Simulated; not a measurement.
# B on W(110): change of the work function, part 2 of 4

Aim: the work function of W(110) at several coverages of B (hollow site), and the dipole that each adsorbate carries.

Plane-wave DFT, PBE, built-in PAW.

So far, work function, upper face (eV): step 2 (the clean slab) 4.84.

## Step 3: The covered slab, k-mesh 4×4×1, coverage 0.111 ML

System of this step: BW36 (B/W(110)). The cell holds 37 atoms: 36 W and 1 B. Cell: a = 8.210 Å, b = 8.210 Å, c = 26.727 Å, α = 90.0°, β = 90.0°, γ = 70.5°. Vacuum lies along c.

The clean slab as it ended is repeated in the plane and the adsorbate is set on one face; the cell's size fixes the coverage, and the k-mesh shrinks with it to keep the sampling density about even. Adsorbate and upper layers relax, since the dipole depends on the height.

File input.yaml:

```yaml
crystal:
  lattice:
    - [6.7033722855, -4.74, 0.0]
    - [6.7033722855, 4.74, 0.0]
    - [0.0, 0.0, 26.7266380145]
  atoms:
    - { symbol: W, position: [0.0, 0.0, 0.3367426908] }
    - { symbol: W, position: [0.1666666667, 0.1666666667, 0.4203468249] }
    - { symbol: W, position: [0.0, 0.0, 0.5053681906] }
    - { symbol: W, position: [0.1666666667, 0.1666666667, 0.5873900628] }
    - { symbol: W, position: [0.0, 0.3333333333, 0.3367426908] }
    - { symbol: W, position: [0.1666666667, 0.5, 0.4203468249] }
    - { symbol: W, position: [0.0, 0.3333333333, 0.5053681906] }
    - { symbol: W, position: [0.1666666667, 0.5, 0.5873900628] }
    - { symbol: W, position: [0.0, 0.6666666667, 0.3367426908] }
    - { symbol: W, position: [0.1666666667, 0.8333333333, 0.4203468249] }
    - { symbol: W, position: [0.0, 0.6666666667, 0.5053681906] }
    - { symbol: W, position: [0.1666666667, 0.8333333333, 0.5873900628] }
    - { symbol: W, position: [0.3333333333, 0.0, 0.3367426908] }
    - { symbol: W, position: [0.5, 0.1666666667, 0.4203468249] }
    - { symbol: W, position: [0.3333333333, 0.0, 0.5053681906] }
    - { symbol: W, position: [0.5, 0.1666666667, 0.5873900628] }
    - { symbol: W, position: [0.3333333333, 0.3333333333, 0.3367426908] }
    - { symbol: W, position: [0.5, 0.5, 0.4203468249] }
    - { symbol: W, position: [0.3333333333, 0.3333333333, 0.5053681906] }
    - { symbol: W, position: [0.5, 0.5, 0.5873900628] }
    - { symbol: W, position: [0.3333333333, 0.6666666667, 0.3367426908] }
    - { symbol: W, position: [0.5, 0.8333333333, 0.4203468249] }
    - { symbol: W, position: [0.3333333333, 0.6666666667, 0.5053681906] }
    - { symbol: W, position: [0.5, 0.8333333333, 0.5873900628] }
    - { symbol: W, position: [0.6666666667, 0.0, 0.3367426908] }
    - { symbol: W, position: [0.8333333333, 0.1666666667, 0.4203468249] }
    - { symbol: W, position: [0.6666666667, 0.0, 0.5053681906] }
    - { symbol: W, position: [0.8333333333, 0.1666666667, 0.5873900628] }
    - { symbol: W, position: [0.6666666667, 0.3333333333, 0.3367426908] }
    - { symbol: W, position: [0.8333333333, 0.5, 0.4203468249] }
    - { symbol: W, position: [0.6666666667, 0.3333333333, 0.5053681906] }
    - { symbol: W, position: [0.8333333333, 0.5, 0.5873900628] }
    - { symbol: W, position: [0.6666666667, 0.6666666667, 0.3367426908] }
    - { symbol: W, position: [0.8333333333, 0.8333333333, 0.4203468249] }
    - { symbol: W, position: [0.6666666667, 0.6666666667, 0.5053681906] }
    - { symbol: W, position: [0.8333333333, 0.8333333333, 0.5873900628] }
    - { symbol: B, position: [0.28, 0.28, 0.6632573092] }
kpoints:
  mp_grid: { grid: [4, 4, 1] }
hamiltonian:
  xc: pbe
scf:
  occupations: { method: fermi_dirac, width: 0.1 }
  convergence: { dr2_threshold: 1.0e-08 }
efield:
  axis: 3
  dipole_correction: true
  ramp_position: 0.97
  ramp_width: 0.06
relax:
  f_tol: 0.02
  max_steps: 60
  constraints:
    - { sites: [0, 1, 4, 5, 8, 9, 12, 13, 16, 17, 20, 21, 24, 25, 28, 29, 32, 33] }
output:
  write_potential: true
  write_density: true
  volumetric_format: npy
```

The run is started by

```bash
$ dft run input.yaml --threads 4 --pin off --max-ram 16384MiB --backend cpu --events-out ev --progress --plain --runs-dir out
```

Numbers of over 12 decimals in the logs are rounded to 6 here.

The log of the run:

```text
[...]
Crystal: 37 atoms, lattice volume = 1698.424 Å³
Basis set: ecut = 420 eV, 33297 PW (Γ), exchange–correlation on 120×120×360 points (8 copies of the dense FFT grid, shifted against one another)
Bands: 305, of which v1, the nominal top of the filled ones, is band 254 counted from 1 (253 counted from 0)
Symmetry: 2 space group operations
[...]
k-points: 7 of 16 (time reversal used)
[...]
SCF iter   1: F=—  HF=-373982.591545 eV  |F-HF|=—  |Δ(HF+E_count)|=         —  Δρ=9.11e-3  dr2=1.64e1  ethr=1.77e-3  p=-0.061 e·Å  D=-6.50e-3 V/Å  ΔV_dip=0.17 eV  dr2_dipole=1.92e-1  V_vac-E_F(+/−)=5.24/5.07 eV  ⟨swp⟩=10.7  Hψ=11176  notcnv=0
[...]
SCF iter  11: F=-373981.846197 eV  HF=-373981.846197 eV  |F-HF|=8.96e-9  |Δ(HF+E_count)|=   1.04e-8  Δρ=1.97e-7  dr2=1.13e-9  ethr=1.97e-12  p=-0.080 e·Å  D=-8.48e-3 V/Å  ΔV_dip=0.23 eV  dr2_dipole=2.88e-11  V_vac-E_F(+/−)=5.14/4.91 eV  ⟨swp⟩=10.9  Hψ=14050  notcnv=0
SCF 1 converged in 11 iterations: F = -373981.846197 eV  dr2 = 1.13e-9
[...]
relax step   1: F+E_penalty+E_count = -373981.84619747 eV  Δ(F+E_penalty+E_count) = +0.000e0 eV  max|allowed force component| = 3.576e0 eV/Å  Δτ_max = 0.0000 Å  (11 SCF iters, accepted)
[...]
SCF iter  10: F=-373982.810103 eV  HF=-373982.810103 eV  |F-HF|=7.51e-9  |Δ(HF+E_count)|=   5.54e-8  Δρ=2.11e-7  dr2=1.80e-9  ethr=1.97e-12  p=-0.075 e·Å  D=-7.99e-3 V/Å  ΔV_dip=0.21 eV  dr2_dipole=1.23e-10  V_vac-E_F(+/−)=5.11/4.90 eV  ⟨swp⟩=10.7  Hψ=14236  notcnv=0
SCF 2 converged in 10 iterations: F = -373982.810103 eV  dr2 = 1.80e-9
relax step   2: F+E_penalty+E_count = -373982.81010349 eV  Δ(F+E_penalty+E_count) = -9.639e-1 eV  max|allowed force component| = 3.372e0 eV/Å  Δτ_max = 0.1950 Å  (10 SCF iters, accepted)
SCF iter   1: F=—  HF=-373983.541302 eV  |F-HF|=—  |Δ(HF+E_count)|=         —  Δρ=3.47e-3  dr2=9.18e-1  ethr=2.37e-3  p=-0.075 e·Å  D=-7.99e-3 V/Å  ΔV_dip=0.21 eV  dr2_dipole=1.42e-1  V_vac-E_F(+/−)=5.13/4.91 eV  ⟨swp⟩=4.0  Hψ=3946  notcnv=0
[...]
SCF iter   9: F=-373983.434168 eV  HF=-373983.434168 eV  |F-HF|=5.40e-8  |Δ(HF+E_count)|=   7.91e-8  Δρ=4.98e-7  dr2=6.10e-9  ethr=1.97e-12  p=-0.066 e·Å  D=-7.04e-3 V/Å  ΔV_dip=0.19 eV  dr2_dipole=5.28e-11  V_vac-E_F(+/−)=5.08/4.89 eV  ⟨swp⟩=12.1  Hψ=16115  notcnv=0
SCF 3 converged in 9 iterations: F = -373983.434168 eV  dr2 = 6.10e-9
[...]
relax step   3: F+E_penalty+E_count = -373983.43416826 eV  Δ(F+E_penalty+E_count) = -6.241e-1 eV  max|allowed force component| = 2.008e0 eV/Å  Δτ_max = 0.1902 Å  (9 SCF iters, accepted)
[...]
relax step   4: F+E_penalty+E_count = -373983.79703562 eV  Δ(F+E_penalty+E_count) = -3.629e-1 eV  max|allowed force component| = 8.813e-1 eV/Å  Δτ_max = 0.1996 Å  (9 SCF iters, accepted)
[...]
relax step   5: F+E_penalty+E_count = -373984.02267815 eV  Δ(F+E_penalty+E_count) = -2.256e-1 eV  max|allowed force component| = 6.324e-1 eV/Å  Δτ_max = 0.1950 Å  (9 SCF iters, accepted)
[...]
relax step   6: F+E_penalty+E_count = -373984.14865732 eV  Δ(F+E_penalty+E_count) = -1.260e-1 eV  max|allowed force component| = 3.705e-1 eV/Å  Δτ_max = 0.2000 Å  (9 SCF iters, accepted)
[...]
relax step   7: F+E_penalty+E_count = -373984.19355710 eV  Δ(F+E_penalty+E_count) = -4.490e-2 eV  max|allowed force component| = 3.503e-2 eV/Å  Δτ_max = 0.1951 Å  (9 SCF iters, accepted)
[...]
relax step   8: F+E_penalty+E_count = -373984.19354251 eV  Δ(F+E_penalty+E_count) = +1.460e-5 eV  max|allowed force component| = 4.023e-2 eV/Å  Δτ_max = 0.0072 Å  (7 SCF iters, rejected (line search))
SCF iter   1: F=—  HF=-373984.192812 eV  |F-HF|=—  |Δ(HF+E_count)|=         —  Δρ=2.12e-4  dr2=7.95e-4  ethr=2.44e-6  p=-0.047 e·Å  D=-4.97e-3 V/Å  ΔV_dip=0.13 eV  dr2_dipole=4.40e-5  V_vac-E_F(+/−)=5.03/4.89 eV  ⟨swp⟩=2.1  Hψ=3401  notcnv=0
[...]
SCF iter   7: F=-373984.194048 eV  HF=-373984.194048 eV  |F-HF|=5.36e-9  |Δ(HF+E_count)|=   2.83e-8  Δρ=1.79e-7  dr2=7.38e-10  ethr=1.97e-12  p=-0.047 e·Å  D=-4.97e-3 V/Å  ΔV_dip=0.13 eV  dr2_dipole=7.17e-13  V_vac-E_F(+/−)=5.03/4.89 eV  ⟨swp⟩=11.4  Hψ=15445  notcnv=0
SCF 9 converged in 7 iterations: F = -373984.194048 eV  dr2 = 7.38e-10
relax step   9: F+E_penalty+E_count = -373984.19404822 eV  Δ(F+E_penalty+E_count) = -4.911e-4 eV  max|allowed force component| = 1.530e-2 eV/Å  Δτ_max = 0.0036 Å  (7 SCF iters, accepted)
NSCF: frozen V_eff on 7 k-points
[...]
SCF converged after 7 iterations
Free energy (F): -373984.194048 eV
[...]
Internal energy: -373983.344876 eV  (E = F + TS)
E sigma→0 (E₀):  -373983.769462 eV
Entropy (-TS):   -0.849172 eV (-22.951 meV/atom)
Fermi energy:    4.424776 eV
Dipole field:    D = -0.004969 V/Å  (p = -0.046641 e·Å, saw-weighted, corrected)
Work function:   Φ+ = 5.0259 eV   Φ− = 4.8931 eV
[...]
--- Forces (eV/Å), atoms counted from 1 ---
  atom   1  W     -0.01827034    -0.00000000     0.40971809
  atom   2  W      0.00330093     0.00000000    -0.28016647
  atom   3  W     -0.00193924    -0.00000000     0.00065789
  atom   4  W      0.00768263    -0.00000000    -0.00065193
  atom   5  W      0.00346137    -0.04514793     0.35979639
  atom   6  W     -0.00154333     0.00106724    -0.40216463
  atom   7  W      0.00538099     0.00098092     0.00003275
  atom   8  W     -0.00701554     0.01281804    -0.00654390
  atom   9  W     -0.00019237    -0.11510720     0.35157581
  atom  10  W      0.11029732    -0.02650498    -0.37159374
  atom  11  W      0.00054922     0.00044130    -0.00253319
  atom  12  W     -0.00589406     0.00483111     0.00403841
  atom  13  W      0.00346137     0.04514793     0.35979639
  atom  14  W     -0.00154333    -0.00106724    -0.40216463
  atom  15  W      0.00538099    -0.00098092     0.00003275
  atom  16  W     -0.00701554    -0.01281804    -0.00654390
  atom  17  W     -0.00011804    -0.00000000     0.32506794
  atom  18  W     -0.00381338     0.00000000    -0.28117145
  atom  19  W     -0.00221116     0.00000000    -0.00678260
  atom  20  W     -0.00311804     0.00000000     0.00165081
  atom  21  W     -0.00317595    -0.04518953     0.35987224
  atom  22  W     -0.11134718     0.02580760    -0.36974926
  atom  23  W      0.00412330     0.00261493     0.00228489
  atom  24  W      0.00716006    -0.00368027     0.00152119
  atom  25  W     -0.00019237     0.11510720     0.35157581
  atom  26  W      0.11029732     0.02650498    -0.37159374
  atom  27  W      0.00054922    -0.00044130    -0.00253319
  atom  28  W     -0.00589406    -0.00483111     0.00403841
  atom  29  W     -0.00317595     0.04518953     0.35987224
  atom  30  W     -0.11134718    -0.02580760    -0.36974926
  atom  31  W      0.00412330    -0.00261493     0.00228489
  atom  32  W      0.00716006     0.00368027     0.00152119
  atom  33  W      0.01858355    -0.00000000     0.40977927
  atom  34  W     -0.00122054     0.00000000    -0.43913921
  atom  35  W     -0.00094791     0.00000000    -0.00727343
  atom  36  W     -0.00240228     0.00000000    -0.00005835
  atom  37  B      0.00084853    -0.00000000     0.01529899
  max |Σ_I F_I| component: 1.76e-5 eV/Å
--- Band table (eV; the first three rows and the last of 7) ---
  k-point 0: bands = [... 250 lower, 4.1341, 4.2209, 4.2320, 4.7189, 4.7550, 4.9220, 4.9424, 5.2040, ... 47 higher]
  k-point 1: bands = [... 250 lower, 4.3349, 4.4127, 4.4419, 4.4794, 4.5720, 4.5876, 4.6974, 4.8242, ... 47 higher]
  k-point 2: bands = [... 250 lower, 4.3098, 4.4348, 4.4530, 4.5059, 4.5965, 4.6582, 4.6758, 4.7440, ... 47 higher]
  k-point 6: bands = [... 250 lower, 3.9780, 3.9966, 4.0016, 4.0598, 4.2612, 4.3008, 4.3941, 4.4414, ... 47 higher]
--- Relaxed structure (9 steps of the walk, 8 accepted, 0 SCFs on fresh bases) ---
  F+E_penalty+E_count = -373984.19404822 eV   max|allowed force component| = 1.530e-2 eV/Å
  atoms:
    - { symbol: W, position: [0.0, 0.0, 0.336743] }
    - { symbol: W, position: [0.1666666667, 0.1666666667, 0.420347] }
    - { symbol: W, position: [0.00184749, 0.00184749, 0.505518] }
    - { symbol: W, position: [0.173390, 0.173390, 0.590973] }
    - { symbol: W, position: [2.7755575615628914e-17, 0.333333, 0.336743] }
    - { symbol: W, position: [0.1666666667, 0.5, 0.420347] }
    - { symbol: W, position: [-3.292987274131076e-5, 0.334401, 0.505657] }
    - { symbol: W, position: [0.155696, 0.511027, 0.587222] }
    - { symbol: W, position: [5.551115123125783e-17, 0.666667, 0.336743] }
    - { symbol: W, position: [0.166667, 0.833333, 0.420347] }
    - { symbol: W, position: [-0.00268122, 0.669321, 0.503891] }
    - { symbol: W, position: [0.167683, 0.838423, 0.587318] }
    - { symbol: W, position: [0.333333, 2.7755575615628914e-17, 0.336743] }
    - { symbol: W, position: [0.5, 0.1666666667, 0.420347] }
    - { symbol: W, position: [0.334401, -3.292987274131076e-5, 0.505657] }
    - { symbol: W, position: [0.511027, 0.155696, 0.587222] }
    - { symbol: W, position: [0.3333333333, 0.3333333333, 0.336743] }
    - { symbol: W, position: [0.5, 0.5, 0.420347] }
    - { symbol: W, position: [0.333321, 0.333321, 0.505002] }
    - { symbol: W, position: [0.493242, 0.493242, 0.590964] }
    - { symbol: W, position: [0.333333, 0.6666666667, 0.336743] }
    - { symbol: W, position: [0.5, 0.833333, 0.420347] }
    - { symbol: W, position: [0.332230, 0.666628, 0.505646] }
    - { symbol: W, position: [0.498971, 0.828228, 0.587327] }
    - { symbol: W, position: [0.666667, 5.551115123125783e-17, 0.336743] }
    - { symbol: W, position: [0.833333, 0.166667, 0.420347] }
    - { symbol: W, position: [0.669321, -0.00268122, 0.503891] }
    - { symbol: W, position: [0.838423, 0.167683, 0.587318] }
    - { symbol: W, position: [0.6666666667, 0.333333, 0.336743] }
    - { symbol: W, position: [0.833333, 0.5, 0.420347] }
    - { symbol: W, position: [0.666628, 0.332230, 0.505646] }
    - { symbol: W, position: [0.828228, 0.498971, 0.587327] }
    - { symbol: W, position: [0.6666666667, 0.6666666667, 0.336743] }
    - { symbol: W, position: [0.8333333333, 0.8333333333, 0.420347] }
    - { symbol: W, position: [0.664806, 0.664806, 0.505544] }
    - { symbol: W, position: [0.833350, 0.833350, 0.585579] }
    - { symbol: B, position: [0.333274, 0.333274, 0.634289] }
```

Run time: 29 min. Hardware: 4 threads of Arm Neoverse V1, shared host; peak memory 9.4 GiB; 1.9 h of CPU time.

The steps of the relaxation:

| step | energy less that of the first step (eV) | largest force component (eV/Å) |
| --- | --- | --- |
| 1 | 0.0000 | 3.5761 |
| 2 | -0.9639 | 3.3724 |
| 3 | -1.5880 | 2.0078 |
| 4 | -1.9508 | 0.8813 |
| 5 | -2.1765 | 0.6324 |
| 6 | -2.3025 | 0.3705 |
| 7 | -2.3474 | 0.0350 |
| 8 | -2.3473 | 0.0402 |
| 9 | -2.3479 | 0.0153 |

Relaxation step 8 was tried and not accepted.

Forces are held to the 2 operations that the run works with; a distortion that breaks them can't arise in this run.

The atoms that moved most (Å):

| atom | dx | dy | dz | length |
| --- | --- | --- | --- | --- |
| B37 | 0.714 | 0.000 | -0.774 | 1.053 |
| W20 | -0.091 | 0.000 | 0.096 | 0.132 |
| W4 | 0.090 | 0.000 | 0.096 | 0.132 |
| W8 | 0.000 | 0.104 | -0.005 | 0.104 |
| W16 | 0.000 | -0.104 | -0.005 | 0.104 |
| W36 | 0.000 | 0.000 | -0.048 | 0.048 |
| W11 | 0.000 | 0.025 | -0.039 | 0.047 |
| W27 | 0.000 | -0.025 | -0.039 | 0.047 |

Final coordinates:

```cif
data_structure
_symmetry_space_group_name_H-M 'P 1'
_symmetry_Int_Tables_number 1
_cell_length_a 8.2099
_cell_length_b 8.2099
_cell_length_c 26.7266
_cell_angle_alpha 90.000
_cell_angle_beta 90.000
_cell_angle_gamma 70.529
_cell_volume 1698.42
loop_
_atom_site_label
_atom_site_type_symbol
_atom_site_fract_x
_atom_site_fract_y
_atom_site_fract_z
_atom_site_occupancy
W1 W 0.00000 0.00000 0.33674 1
W2 W 0.16667 0.16667 0.42035 1
W3 W 0.00185 0.00185 0.50552 1
W4 W 0.17339 0.17339 0.59097 1
W5 W 0.00000 0.33333 0.33674 1
W6 W 0.16667 0.50000 0.42035 1
W7 W 0.99997 0.33440 0.50566 1
W8 W 0.15570 0.51103 0.58722 1
W9 W 0.00000 0.66667 0.33674 1
W10 W 0.16667 0.83333 0.42035 1
W11 W 0.99732 0.66932 0.50389 1
W12 W 0.16768 0.83842 0.58732 1
W13 W 0.33333 0.00000 0.33674 1
W14 W 0.50000 0.16667 0.42035 1
W15 W 0.33440 0.99997 0.50566 1
W16 W 0.51103 0.15570 0.58722 1
W17 W 0.33333 0.33333 0.33674 1
W18 W 0.50000 0.50000 0.42035 1
W19 W 0.33332 0.33332 0.50500 1
W20 W 0.49324 0.49324 0.59096 1
W21 W 0.33333 0.66667 0.33674 1
W22 W 0.50000 0.83333 0.42035 1
W23 W 0.33223 0.66663 0.50565 1
W24 W 0.49897 0.82823 0.58733 1
W25 W 0.66667 0.00000 0.33674 1
W26 W 0.83333 0.16667 0.42035 1
W27 W 0.66932 0.99732 0.50389 1
W28 W 0.83842 0.16768 0.58732 1
W29 W 0.66667 0.33333 0.33674 1
W30 W 0.83333 0.50000 0.42035 1
W31 W 0.66663 0.33223 0.50565 1
W32 W 0.82823 0.49897 0.58733 1
W33 W 0.66667 0.66667 0.33674 1
W34 W 0.83333 0.83333 0.42035 1
W35 W 0.66481 0.66481 0.50554 1
W36 W 0.83335 0.83335 0.58558 1
B37 B 0.33327 0.33327 0.63429 1
```

Numbers from this step:

* energy at zero smearing: -373983.7695 eV
* work function, upper face: 5.026 eV
* work function, lower face: 4.893 eV
* dipole along the normal: -0.04664 e·Å
* step between the vacuum levels: 0.1328 eV

Running mean over 2.234 Å of the planar mean; the ramp of the sawtooth is left out. Electron's electrostatic potential energy less the Fermi level against z:

| z (Å) | electron's electrostatic potential energy less the Fermi level (eV) |
| --- | --- |
| 4 | 4.89 |
| 5 | 4.88 |
| 6 | 4.75 |
| 7 | 3.28 |
| 8 | -5.76 |
| 9 | -12.2 |
| 10 | -12.6 |
| 11 | -12.7 |
| 12 | -12.5 |
| 13 | -12.6 |
| 14 | -12.8 |
| 15 | -12.7 |
| 16 | -11.8 |
| 17 | -2.89 |
| 18 | 3.84 |
| 19 | 4.93 |
| 20 | 5.02 |
| 21 | 5.03 |
| 22 | 5.03 |
| 23 | 5.03 |

The relaxation took 9 steps and lowered the energy by 2.3 eV; the largest force on the free atoms ends at 0.015 eV/Å.

The covered face has 5.03 eV, +0.18 eV against the clean one; the bare back face has moved by -0.01 eV, a measure of how thin the slab is.

[end of part 2 of 4]

[Logs are printed without paths, hosts, clocks, repeated set-up lines and the standing remarks that a program may print on its own settings, such as how far it seeks lower states.]

[Hosts, paths, dates, database ids (printed as entryN), source tags and the programs' standing remarks are cut or masked in the printed files.]

[Maps of the electrostatic potential energy from the program leave out the sawtooth potential of an applied field or a dipole correction, so their vacuum need not be flat; planar profiles and work functions include it.]
